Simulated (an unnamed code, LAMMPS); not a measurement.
# Amorphous 28Y2O3-72Al2O3 (mol %) (90 atoms): from LDA to hybrid functionals, part 2 of 3

Wanted: a ladder of functionals for amorphous 28Y2O3-72Al2O3 (mol %) (90 atoms) at one geometry.

unnamed code; Kohn-Sham DFT, PBE, PAW (set soft_2), plane waves.

The cell: 10 Y, 26 Al and 54 O. The quench rate of 20 K/ps is many orders above laboratory rates. The starting topology of bonds comes from the classical model. The Brillouin zone is sampled at Γ only, in a cell whose shortest periodic width is 10 Å.

So far. Step 3 (Plane-wave single point): The r.m.s. force component of 0.50 eV/Å and the pressure of 5.0 GPa set the scale for the differences below.

## Step 4: Functional HSE06

HSE06 mixes in a quarter of exact exchange at short range, which counters self-interaction, at a higher cost.

This step: Kohn-Sham DFT, HSE06, PAW (set soft_2), plane waves (unnamed code).

Contents of input.yaml:

```yaml
crystal:
  lattice:
    - [10.29549, 0.0, 0.0]
    - [0.0, 10.29549, 0.0]
    - [0.0, 0.0, 10.29549]
  atoms:
    [... the 90 atom lines of step 3 ...]
kpoints:
  mp_grid: { grid: [1, 1, 1] }
hamiltonian:
  xc: hse06
scf:
  occupations: { method: gaussian, width: 0.05 }
output:
  forces: true
  stress: true
  populations: true
  dos:
    method: { smearing: { sigma: 0.08 } }
    de: 0.1
    projected: { site_lists: { Al: [Al], O: [O], "Y": ["Y"] } }
  eigenvalues: true
```

On the command line:

```sh
$ dft run input.yaml --threads 4 --pin off --max-ram 8192MiB --backend cpu --events-out ev --progress --plain --runs-dir out
```

The program printed:

```text
Warning: output.stress: scf.convergence.dr2_threshold = 1e-7 eV (the SCF's general default) is looser than the 1.6e-9 eV advised for a printed stress (1e-10 eV for each atom of the cell: 90, of which 16 are counted). What an SCF threshold leaves in a stress goes as its square root, and in the free energy as the threshold itself, and one threshold admits the most on a small cell: [...]
Warning: output.stress: scf.exx.energy_threshold = 1e-6 eV is looser than the 1.6e-7 eV advised for a stress under a hybrid functional (1e-8 eV for each atom of the cell: 90, of which 16 are counted). Every SCF of the exchange loop can meet its threshold on dr2 while the loop round them stops early: [...]
exact exchange: scf.exx.singularity resolves to wigner_seitz, which cuts the screened interaction at the faces of the exchange supercell's Wigner-Seitz cell, so that each pair interacts once, at the shortest of its separations (the periodic images that this leaves out come, [...]
[...]
Crystal: 90 atoms, lattice volume = 1091.292 Å³
Basis set: ecut = 420 eV, 21247 PW (Γ), exchange–correlation on 144×144×144 points (8 copies of the dense FFT grid, shifted against one another)
Bands: 346, of which v1, the nominal top of the filled ones, is band 256 counted from 1 (255 counted from 0)
Symmetry: 1 space group operations
[...]
k-points: 1
[...]
SCF iter   1: F=—  HF=-83240.639546 eV  |F-HF|=—  |Δ(HF+E_count)|=         —  Δρ=2.69e-3  dr2=8.46e-2  ethr=1.77e-3  ⟨swp⟩=17.0  Hψ=1745  notcnv=0
[...]
SCF iter   4: F=-83240.659786 eV  HF=-83240.659910 eV  |F-HF|=1.23e-4  |Δ(HF+E_count)|=   3.32e-3  Δρ=3.32e-4  dr2=8.53e-4  ethr=5.83e-7  ⟨swp⟩=4.0  Hψ=775  notcnv=0  defer=3
SCF 1 stopped early in 4 iterations: F = -83240.659786 eV  dr2 = 8.53e-4
[...]
Exchange kernel: α = 0.2500, screened, ω = 0.2079 Å⁻¹, Wigner–Seitz truncation, v(0) = 919.6133 eV·Å³, q-mesh 1×1×1, nearest image of the exchange supercell L = 10.30 Å, pair-density grid 50×50×50, without the augmentation charges, whose exchange is taken in its separable form (sized by the pseudopotential files, [...]
Frozen-core exchange: fock
SCF iter   1: F=—  HF=-83272.073420 eV  |F-HF|=—  |Δ(HF+E_count)|=         —  Δρ=7.74e-3  dr2=8.39e-1  ethr=1.67e-6  ⟨swp⟩=16.0  Hψ=1806  notcnv=0
[...]
SCF iter   6: F=—  HF=-83271.960661 eV  |F-HF|=—  |Δ(HF+E_count)|=   7.33e-3  Δρ=5.39e-4  dr2=2.83e-3  ethr=1.16e-7  ⟨swp⟩=5.0  Hψ=1071  notcnv=0
SCF iter   7: F=-83271.959814 eV  HF=-83271.959866 eV  |F-HF|=5.23e-5  |Δ(HF+E_count)|=   7.95e-4  Δρ=8.05e-5  dr2=7.87e-5  ethr=1.16e-7  ⟨swp⟩=4.0  Hψ=908  notcnv=0
SCF 2 stopped early in 7 iterations: F = -83271.959814 eV  dr2 = 7.87e-5
  Residual-converged pass: ⟨swp⟩=4.0  Hψ=1000  notcnv=0  max |occ|·‖R‖ = 5.4e-6 eV (tolerance 6.7e-6 eV)  dr2=7.96e-5  dr2_onsite=4.33e-6  max |Δocc| = 0.0e0
[...]
hybrid outer 1: dexx = +1.995e-1 eV, tail = 3.30e-4 eV
[...]
Frozen-core exchange: fock
SCF iter   1: F=—  HF=-83271.958292 eV  |F-HF|=—  |Δ(HF+E_count)|=         —  Δρ=6.90e-5  dr2=4.26e-5  ethr=3.22e-7  ⟨swp⟩=18.0  Hψ=975  notcnv=0
[...]
SCF iter   5: F=—  HF=-83271.958290 eV  |F-HF|=—  |Δ(HF+E_count)|=   9.34e-8  Δρ=2.54e-6  dr2=5.14e-8  ethr=5.81e-12  ⟨swp⟩=11.0  Hψ=1123  notcnv=0  defer=5
SCF iter   6: F=-83271.958290 eV  HF=-83271.958290 eV  |F-HF|=1.09e-9  |Δ(HF+E_count)|=   6.85e-9  Δρ=3.95e-7  dr2=1.51e-9  ethr=5.81e-12  ⟨swp⟩=5.0  Hψ=761  notcnv=0  defer=1
SCF 3 converged in 6 iterations: F = -83271.958290 eV  dr2 = 1.51e-9
[...]
hybrid outer 2: dexx = +4.608e-6 eV, tail = 3.16e-8 eV, Δε = 4.70e-3 eV (about 5.53e-5 eV left of the loop's levels), ΔF = 8.36e-3 eV/Å (tail 4.55e-4)
hybrid SCF converged: 2 outer / 13 inner (+4 warm-up), last move |dexx| = 4.61e-6 eV, tail = 3.16e-8 eV
Stability not checked: this state was not tested for a lower state beside it, because the functional holds exact exchange (a hybrid, or Hartree-Fock), whose exchange loop this test does not read (fock_operator; see scf.lower_state_search)
Free energy (F): -83271.958290 eV
Frozen-core exchange: fock
[...]
Internal energy: -83271.958290 eV  (E = F + TS)
E sigma→0 (E₀):  -83271.958290 eV
Fermi energy:    7.722509 eV
[...]
Σ components = -83271.958290   (vs F -83271.958290, Δ=0.00e0)
--- Forces (eV/Å), atoms counted from 1 ---
  atom   1  Y     -0.37083858     0.23465290     0.69728153
  atom   2  Y      0.37309177    -0.95628778    -0.64864548
  atom   3  Y     -0.00380825     0.12691759     0.53040671
  atom   4  Y     -0.61077765     0.15398430    -0.09942842
[...]
atom  90  O     -0.20877012     0.03884770    -1.10245830
  max |Σ_I F_I| component: 1.36e-4 eV/Å
--- Stress (GPa, compression-positive) ---
        1.475141      -0.234683       0.503470
       -0.234680       0.048023       1.267619
        0.503458       1.267618      -0.822828
  P = ⅓ Tr σ = 0.2334 GPa (2.334 kbar)
--- Band table (eV) ---
[...]
--- Löwdin populations: 90 sites ---
  site symbol       q [e]
     0      Y      9.5346
     1      Y      9.5691
     2      Y      9.6073
[...]
89      O      6.8690
  spilling = 0.007125 (of n_electrons = 512.000000)
```

Wall time 2.7 min (4 threads of AMD EPYC 7R43, shared host); peak memory 3.3 GiB.

The program notes that the exchange threshold is loose for the stress and the SCF threshold is loose for the stress.

Forces differ from the reference by 105 meV/Å r.m.s., 21 % of their size; the pressure by -4.7 GPa and the gap by +1.6 eV. It took 2.7 min and 17 cycles; the reference's time can't be set against it, since the two runs asked for unlike analyses.

Numbers from this run:

* free energy: -83271.9583 eV
* free energy per atom: -925.2440 eV/atom
* SCF cycles: 17
* pressure: 0.2334 GPa
* r.m.s. force component: 0.4721 eV/Å
* longest force: 1.875 eV/Å
* Fermi energy: 7.723 eV
* gap (highest filled to lowest empty level): 5.378 eV
* spilling of the projection: 0.007125

Length of the force by element and coordination:

```csv
element,coordination,atoms,mean length of the force (eV/Å),spread,least,most
Al,all,26,0.624,0.268,0.052,1.28
Al,4,21,0.603,0.279,0.052,1.28
Al,5,4,0.776,0.152,0.599,0.983
Al,6,1,0.454,0,0.454,0.454
O,all,54,0.757,0.302,0.224,1.48
O,2,3,0.672,0.190,0.529,0.941
O,3,38,0.762,0.325,0.224,1.48
O,4,13,0.761,0.249,0.385,1.23
Y,all,10,1.00,0.473,0.281,1.87
Y,5,1,1.45,0,1.45,1.45
Y,6,6,1.05,0.487,0.545,1.87
Y,7,3,0.770,0.383,0.281,1.21
```

Löwdin charges by element and coordination (they lack the spilled electrons, 0.041 e an atom on average):

```csv
element,coordination,atoms,mean charge (e),spread,least,most
Al,all,26,1.36,0.0327,1.30,1.44
Al,4,21,1.36,0.0346,1.30,1.44
Al,5,4,1.37,0.0186,1.35,1.40
Al,6,1,1.33,0,1.33,1.33
O,all,54,-0.851,0.0295,-0.907,-0.749
O,2,3,-0.890,0.0122,-0.907,-0.881
O,3,38,-0.856,0.0244,-0.890,-0.795
O,4,13,-0.828,0.0297,-0.861,-0.749
Y,all,10,1.42,0.0272,1.37,1.47
Y,5,1,1.43,0,1.43,1.43
Y,6,6,1.41,0.0296,1.37,1.47
Y,7,3,1.43,0.0173,1.40,1.45
```

States in the cell by windows of 1 eV, zero at the Fermi level; the larger projections on atomic orbitals stand beside the total:

```csv
from (eV),to (eV),total,O p,Y d,Al p
-18,-11,0.0,0.0,0.0,0.0
-11,-10,0.1,0.1,0.0,0.0
-10,-9,11.9,9.1,0.1,0.7
-9,-8,26.0,20.0,0.5,1.9
-8,-7,36.8,29.1,1.0,4.2
-7,-6,46.7,38.4,1.8,4.2
-6,-5,67.3,58.0,3.2,3.3
-5,-4,69.8,63.5,2.8,1.4
-4,-3,55.9,52.5,1.4,0.7
-3,-2,9.4,9.0,0.1,0.1
-2,2,0.0,0.0,0.0,0.0
2,3,2.0,0.0,0.2,0.1
3,4,6.9,0.6,4.8,0.4
4,5,30.1,2.7,20.8,2.5
```

The curve was stored every 0.10 eV, coarse against its broadening of 0.08 eV, so these counts are rough.

Between -26 and -18 eV lie 168 more states.

The levels nearest the highest filled one (over half full), pooled over k-points and spins:

```csv
level less the highest filled one (eV),occupation
-0.400,2
-0.323,2
-0.268,2
-0.223,2
-0.136,2
0,2
5.38,0
6.01,0
6.33,0
6.56,0
6.66,0
6.85,0
```

## Step 5: Functional r2SCAN (500 eV)

The meta-GGA r2SCAN uses the kinetic energy density as well as the density and its gradient. Besides, the cutoff goes from 420 to 500 eV.

This step: Kohn-Sham DFT, r2SCAN, PAW (set soft_2), plane waves (unnamed code).

Edit input.yaml of step 4 so:

```diff
@@ -10,3 +10,3 @@
 hamiltonian:
-  xc: hse06
+  xc: r2scan
 scf:
```

The program printed:

```text
[...]
Crystal: 90 atoms, lattice volume = 1091.292 Å³
Basis set: ecut = 500 eV, 27633 PW (Γ), exchange–correlation on 320×320×320 points (64 copies of the dense FFT grid, shifted against one another)
Bands: 346, of which v1, the nominal top of the filled ones, is band 256 counted from 1 (255 counted from 0)
Symmetry: 1 space group operations
[...]
k-points: 1
[...]
SCF iter   1: F=—  HF=-83505.904489 eV  |F-HF|=—  |Δ(HF+E_count)|=         —  Δρ=8.87e-3  dr2=1.00e0  dr2_τ=5.32e0  ethr=1.77e-3  ⟨swp⟩=6.0  Hψ=1449  notcnv=0  defer=17
[...]
SCF iter   9: F=—  HF=-83508.669466 eV  |F-HF|=—  |Δ(HF+E_count)|=   1.07e-7  Δρ=3.13e-6  dr2=1.04e-7  dr2_τ=1.05e-8  ethr=2.21e-10  ⟨swp⟩=2.0  Hψ=459  notcnv=0  defer=85
SCF iter  10: F=-83508.669466 eV  HF=-83508.669466 eV  |F-HF|=7.57e-10  |Δ(HF+E_count)|=   6.30e-9  Δρ=1.31e-6  dr2=1.59e-8  dr2_τ=2.30e-9  ethr=1.95e-11  ⟨swp⟩=13.0  Hψ=1732  notcnv=0
SCF 1 converged in 10 iterations: F = -83508.669466 eV  dr2 = 1.59e-8
[...]
SCF converged after 10 iterations
Free energy (F): -83508.669466 eV
[...]
Internal energy: -83508.669466 eV  (E = F + TS)
E sigma→0 (E₀):  -83508.669466 eV
Fermi energy:    8.024417 eV
[...]
Σ components = -83508.669466   (vs F -83508.669466, Δ=0.00e0)
--- Forces (eV/Å), atoms counted from 1 ---
  atom   1  Y     -0.39227993     0.15213454     0.69085958
  atom   2  Y      0.39187111    -0.93722827    -0.65106079
  atom   3  Y     -0.12801185     0.03924963     0.43818273
  atom   4  Y     -0.57031408     0.12997349    -0.05539006
[...]
atom  90  O     -0.22241579     0.04591551    -1.06615199
  max |Σ_I F_I| component: 1.59e-4 eV/Å
--- Stress (GPa, compression-positive) ---
        1.890791      -0.292816       0.547183
       -0.292833       0.531882       1.243887
        0.547157       1.243900      -0.307382
  P = ⅓ Tr σ = 0.7051 GPa (7.051 kbar)
--- Band table (eV) ---
[...]
--- Löwdin populations: 90 sites ---
  site symbol       q [e]
     0      Y      9.5784
     1      Y      9.6140
     2      Y      9.6501
[...]
89      O      6.8647
  spilling = 0.006940 (of n_electrons = 512.000000)
```

It took 27 s on 4 threads; peak memory 3.1 GiB.

Forces differ from the reference by 95 meV/Å r.m.s., 19 % of their size; the pressure by -4.3 GPa and the gap by +0.60 eV. It took 27 s and 10 cycles; the reference's time can't be set against it, since the two runs asked for unlike analyses.

## Step 6: Functional LDA

LDA has no gradient correction and tends to overbind.

This step: Kohn-Sham DFT, LDA, PAW (set soft_2), plane waves (unnamed code).

Edit input.yaml of step 5 so:

```diff
@@ -10,3 +10,3 @@
 hamiltonian:
-  xc: r2scan
+  xc: lda
 scf:
```

The program printed:

```text
[...]
Crystal: 90 atoms, lattice volume = 1091.292 Å³
Basis set: ecut = 420 eV, 21247 PW (Γ)
Bands: 346, of which v1, the nominal top of the filled ones, is band 256 counted from 1 (255 counted from 0)
Symmetry: 1 space group operations
[...]
k-points: 1
[...]
SCF iter   1: F=—  HF=-80920.249588 eV  |F-HF|=—  |Δ(HF+E_count)|=         —  Δρ=1.50e-2  dr2=2.33e0  ethr=1.77e-3  ⟨swp⟩=6.0  Hψ=1452  notcnv=0  defer=18
[...]
SCF iter   9: F=—  HF=-80919.600848 eV  |F-HF|=—  |Δ(HF+E_count)|=   2.57e-7  Δρ=4.50e-6  dr2=2.17e-7  ethr=4.06e-10  ⟨swp⟩=2.0  Hψ=468  notcnv=0  defer=85
SCF iter  10: F=-80919.600848 eV  HF=-80919.600848 eV  |F-HF|=5.08e-9  |Δ(HF+E_count)|=   9.07e-9  Δρ=1.47e-6  dr2=2.39e-8  ethr=1.95e-11  ⟨swp⟩=14.0  Hψ=1674  notcnv=0
SCF 1 converged in 10 iterations: F = -80919.600848 eV  dr2 = 2.39e-8
[...]
SCF converged after 10 iterations
Free energy (F): -80919.600848 eV
[...]
Internal energy: -80919.600848 eV  (E = F + TS)
E sigma→0 (E₀):  -80919.600848 eV
Fermi energy:    7.644052 eV
[...]
Σ components = -80919.600848   (vs F -80919.600848, Δ=0.00e0)
--- Forces (eV/Å), atoms counted from 1 ---
  atom   1  Y     -0.38631925     0.22342381     0.58606579
  atom   2  Y      0.33875955    -0.82559728    -0.57184979
  atom   3  Y      0.05952244     0.14828718     0.60564222
  atom   4  Y     -0.65730252     0.14680371    -0.13200070
[...]
atom  90  O     -0.23508418     0.06061955    -1.17750082
  max |Σ_I F_I| component: 2.26e-4 eV/Å
--- Stress (GPa, compression-positive) ---
       -2.635640      -0.258996       0.468524
       -0.258996      -3.922750       1.170208
        0.468524       1.170208      -4.828386
  P = ⅓ Tr σ = -3.7956 GPa (-37.956 kbar)
--- Band table (eV) ---
[...]
--- Löwdin populations: 90 sites ---
  site symbol       q [e]
     0      Y      9.6938
     1      Y      9.7309
     2      Y      9.7672
[...]
89      O      6.8015
  spilling = 0.006863 (of n_electrons = 512.000000)
```

It took 11 s on 4 threads; peak memory 1.3 GiB; 39 s of CPU time.

Forces differ from the reference by 96 meV/Å r.m.s., 19 % of their size; the pressure by -8.8 GPa and the gap by -0.16 eV.

## Step 7: Functional PBE0

PBE0 mixes in a quarter of exact exchange at all ranges.

This step: Kohn-Sham DFT, PBE0, PAW (set soft_2), plane waves (unnamed code).

Edit input.yaml of step 6 so:

```diff
@@ -10,3 +10,3 @@
 hamiltonian:
-  xc: lda
+  xc: pbe0
 scf:
```

The program printed:

```text
[...]
Crystal: 90 atoms, lattice volume = 1091.292 Å³
Basis set: ecut = 420 eV, 21247 PW (Γ), exchange–correlation on 144×144×144 points (8 copies of the dense FFT grid, shifted against one another)
Bands: 346, of which v1, the nominal top of the filled ones, is band 256 counted from 1 (255 counted from 0)
Symmetry: 1 space group operations
[...]
k-points: 1
[...]
SCF iter   1: F=—  HF=-83240.685697 eV  |F-HF|=—  |Δ(HF+E_count)|=         —  Δρ=2.69e-3  dr2=8.46e-2  ethr=1.77e-3  ⟨swp⟩=17.0  Hψ=1745  notcnv=0
[...]
SCF iter   4: F=-83240.705958 eV  HF=-83240.706079 eV  |F-HF|=1.21e-4  |Δ(HF+E_count)|=   3.32e-3  Δρ=3.32e-4  dr2=8.53e-4  ethr=5.83e-7  ⟨swp⟩=4.0  Hψ=775  notcnv=0  defer=3
SCF 1 stopped early in 4 iterations: F = -83240.705958 eV  dr2 = 8.53e-4
[...]
Frozen-core exchange: fock
SCF iter   1: F=—  HF=-83279.000691 eV  |F-HF|=—  |Δ(HF+E_count)|=         —  Δρ=7.44e-3  dr2=7.92e-1  ethr=1.67e-6  ⟨swp⟩=16.0  Hψ=1808  notcnv=0
[...]
SCF iter   6: F=—  HF=-83278.959648 eV  |F-HF|=—  |Δ(HF+E_count)|=   1.15e-3  Δρ=2.28e-4  dr2=5.78e-4  ethr=7.32e-7  ⟨swp⟩=4.0  Hψ=755  notcnv=0
SCF iter   7: F=-83278.959484 eV  HF=-83278.959491 eV  |F-HF|=7.34e-6  |Δ(HF+E_count)|=   1.56e-4  Δρ=4.33e-5  dr2=2.53e-5  ethr=1.11e-7  ⟨swp⟩=4.0  Hψ=745  notcnv=0
SCF 2 stopped early in 7 iterations: F = -83278.959484 eV  dr2 = 2.53e-5
[...]
hybrid outer 1: dexx = +2.698e-1 eV, tail = 2.43e-4 eV
Frozen-core exchange: fock
SCF iter   1: F=—  HF=-83278.958354 eV  |F-HF|=—  |Δ(HF+E_count)|=         —  Δρ=4.77e-5  dr2=1.73e-5  ethr=2.37e-7  ⟨swp⟩=20.0  Hψ=1143  notcnv=0
[...]
SCF iter   5: F=—  HF=-83278.958355 eV  |F-HF|=—  |Δ(HF+E_count)|=   6.27e-8  Δρ=1.50e-6  dr2=1.47e-8  ethr=5.31e-12  ⟨swp⟩=6.0  Hψ=970  notcnv=0  defer=18
SCF iter   6: F=-83278.958355 eV  HF=-83278.958355 eV  |F-HF|=4.07e-10  |Δ(HF+E_count)|=   2.10e-9  Δρ=3.67e-7  dr2=1.11e-9  ethr=3.37e-12 (applied; sched 2.69e-12)  ⟨swp⟩=7.0  Hψ=738  notcnv=0  defer=10
SCF 3 converged in 6 iterations: F = -83278.958355 eV  dr2 = 1.11e-9
[...]
Free energy (F): -83278.958356 eV
Frozen-core exchange: fock
[...]
Internal energy: -83278.958356 eV  (E = F + TS)
E sigma→0 (E₀):  -83278.958356 eV
Fermi energy:    7.691082 eV
[...]
Σ components = -83278.958356   (vs F -83278.958356, Δ=1.46e-11)
--- Forces (eV/Å), atoms counted from 1 ---
  atom   1  Y     -0.37110374     0.22929391     0.69726823
  atom   2  Y      0.37529793    -0.95917403    -0.64821173
  atom   3  Y     -0.01384716     0.12270973     0.52234986
  atom   4  Y     -0.60724816     0.14781899    -0.09504370
[...]
atom  90  O     -0.20919611     0.03557437    -1.09373462
  max |Σ_I F_I| component: 1.29e-4 eV/Å
--- Stress (GPa, compression-positive) ---
        1.413614      -0.233486       0.507848
       -0.233481      -0.016406       1.268620
        0.507827       1.268619      -0.882463
  P = ⅓ Tr σ = 0.1716 GPa (1.716 kbar)
--- Band table (eV) ---
[...]
--- Löwdin populations: 90 sites ---
  site symbol       q [e]
     0      Y      9.5326
     1      Y      9.5666
     2      Y      9.6046
[...]
89      O      6.8690
  spilling = 0.007122 (of n_electrons = 512.000000)
```

It took 2.7 min on 4 threads; peak memory 3.3 GiB.

Forces differ from the reference by 106 meV/Å r.m.s., 21 % of their size; the pressure by -4.8 GPa and the gap by +2.4 eV. It took 2.7 min and 17 cycles; the reference's time can't be set against it, since the two runs asked for unlike analyses.

## Step 8: Functional PBEsol

PBEsol restores the gradient expansion of exchange for slowly varying densities and usually gives shorter bonds in solids than PBE.

This step: Kohn-Sham DFT, PBEsol, PAW (set soft_2), plane waves (unnamed code).

Edit input.yaml of step 7 so:

```diff
@@ -10,3 +10,3 @@
 hamiltonian:
-  xc: pbe0
+  xc: pbesol
 scf:
```

The program printed:

```text
[...]
Crystal: 90 atoms, lattice volume = 1091.292 Å³
Basis set: ecut = 420 eV, 21247 PW (Γ), exchange–correlation on 144×144×144 points (8 copies of the dense FFT grid, shifted against one another)
Bands: 346, of which v1, the nominal top of the filled ones, is band 256 counted from 1 (255 counted from 0)
Symmetry: 1 space group operations
[...]
k-points: 1
[...]
SCF iter   1: F=—  HF=-82013.019927 eV  |F-HF|=—  |Δ(HF+E_count)|=         —  Δρ=1.34e-2  dr2=1.64e0  ethr=1.77e-3  ⟨swp⟩=6.0  Hψ=1449  notcnv=0  defer=17
[...]
SCF iter   9: F=—  HF=-82012.580745 eV  |F-HF|=—  |Δ(HF+E_count)|=   2.11e-7  Δρ=3.16e-6  dr2=1.10e-7  ethr=2.83e-10  ⟨swp⟩=2.0  Hψ=477  notcnv=0  defer=85
SCF iter  10: F=-82012.580745 eV  HF=-82012.580745 eV  |F-HF|=1.03e-8  |Δ(HF+E_count)|=   8.65e-8  Δρ=1.33e-6  dr2=2.08e-8  ethr=1.95e-11  ⟨swp⟩=13.0  Hψ=1672  notcnv=0
SCF 1 converged in 10 iterations: F = -82012.580745 eV  dr2 = 2.08e-8
[...]
SCF converged after 10 iterations
Free energy (F): -82012.580745 eV
[...]
Internal energy: -82012.580745 eV  (E = F + TS)
E sigma→0 (E₀):  -82012.580745 eV
Fermi energy:    7.910770 eV
[...]
Σ components = -82012.580745   (vs F -82012.580745, Δ=0.00e0)
--- Forces (eV/Å), atoms counted from 1 ---
  atom   1  Y     -0.37646608     0.17688784     0.61939681
  atom   2  Y      0.35609042    -0.85505590    -0.59273837
  atom   3  Y     -0.01948837     0.09286672     0.52795478
  atom   4  Y     -0.59978344     0.13278839    -0.08778212
[...]
atom  90  O     -0.22149225     0.18743521    -1.27865866
  max |Σ_I F_I| component: 4.61e-5 eV/Å
--- Stress (GPa, compression-positive) ---
        1.986818      -0.282289       0.445811
       -0.282287       0.942932       1.124110
        0.445799       1.124109      -0.164326
  P = ⅓ Tr σ = 0.9218 GPa (9.218 kbar)
--- Band table (eV) ---
[...]
--- Löwdin populations: 90 sites ---
  site symbol       q [e]
     0      Y      9.6778
     1      Y      9.7174
     2      Y      9.7512
[...]
89      O      6.8122
  spilling = 0.006862 (of n_electrons = 512.000000)
```

Wall time 11 s (4 threads); peak memory 1.4 GiB.

Forces differ from the reference by 35 meV/Å r.m.s., 7.0 % of their size; the pressure by -4.0 GPa and the gap by -0.12 eV.

[end of part 2 of 3]

[Logs are printed without paths, hosts, clocks, repeated set-up lines and the standing remarks that a program may print on its own settings, such as how far it seeks lower states.]

[Hosts, paths, dates, database ids (printed as entryN), source tags and the programs' standing remarks are cut or masked in the printed files.]
